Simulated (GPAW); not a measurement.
Some values are withheld and marked by numbers in brackets.

Screening of a field by 1T-PtSeTe monolayer. The cell holds 3 atoms: 1 Te, 1 Pt and 1 Se. Its edges and angles: a = 3.888 Å, b = 3.888 Å, c = 18.697 Å, α = 90.0°, β = 90.0°, γ = 120.0°. Vacuum lies along c. The calculation used GPAW, PAW setups; slab in vacuum (and 2 further levels or steps) in GPAW 26.7.0, with mode pw, cutoff 400 eV, PBE, k mesh (9, 9), fermi-dirac smearing, smearing width 0.05 eV, nbands 160, dipole on, probe 5.8 Å, vac 8 Å in one of its runs. The work function, upper and lower face (Fermi level placed in the gap by the smearing) is 5.153 and 4.373 eV and the ionisation energy from the upper face (highest filled level on the mesh) is 5.64 eV. The electron affinity from the upper face (lowest empty Kohn-Sham level on the mesh) is 4.63 eV. The dipole along the normal is -0.0567 e Å, the induced dipole per field is [1] and the out-of-plane polarisability per area, α/(ε0 A) is 5.20 Å. It took 10 runs, 18 min in all on 1 thread of Arm Neoverse V2, shared host (the runs of this entry). The levels nearest the Fermi level on the mesh lie 1.01 eV apart, so the slab is gapped there: the smearing puts the Fermi level inside the gap, and from either face the ionisation energy is the work function plus 0.49 eV. Both are Kohn-Sham levels on the mesh, and semilocal gaps are too small, so the affinity tends to come out too large and the ionisation energy too small. The relaxation of atoms and cell ran in a fully periodic cell without the dipole layer, so the atoms of this polar layer felt a small spurious field. The layer's cell and atoms come from the relaxation; spin-orbit coupling and temperature are left out.

Q: Give the missing entries.

[1] induced dipole per field (1T-PtSeTe monolayer): 0.376 e Å per V/Å. The field induces 0.376 e Å per V/Å, a polarisable thickness α/(ε0 A) of 5.20 Å beside 2.70 Å between the outermost nuclei. A perfect conductor would give the distance between its two image planes; a dielectric of thickness t gives t(1 - 1/ε).

[Hosts, paths, dates, database ids (printed as entryN), source tags and the programs' standing remarks are cut or masked in the printed files.]
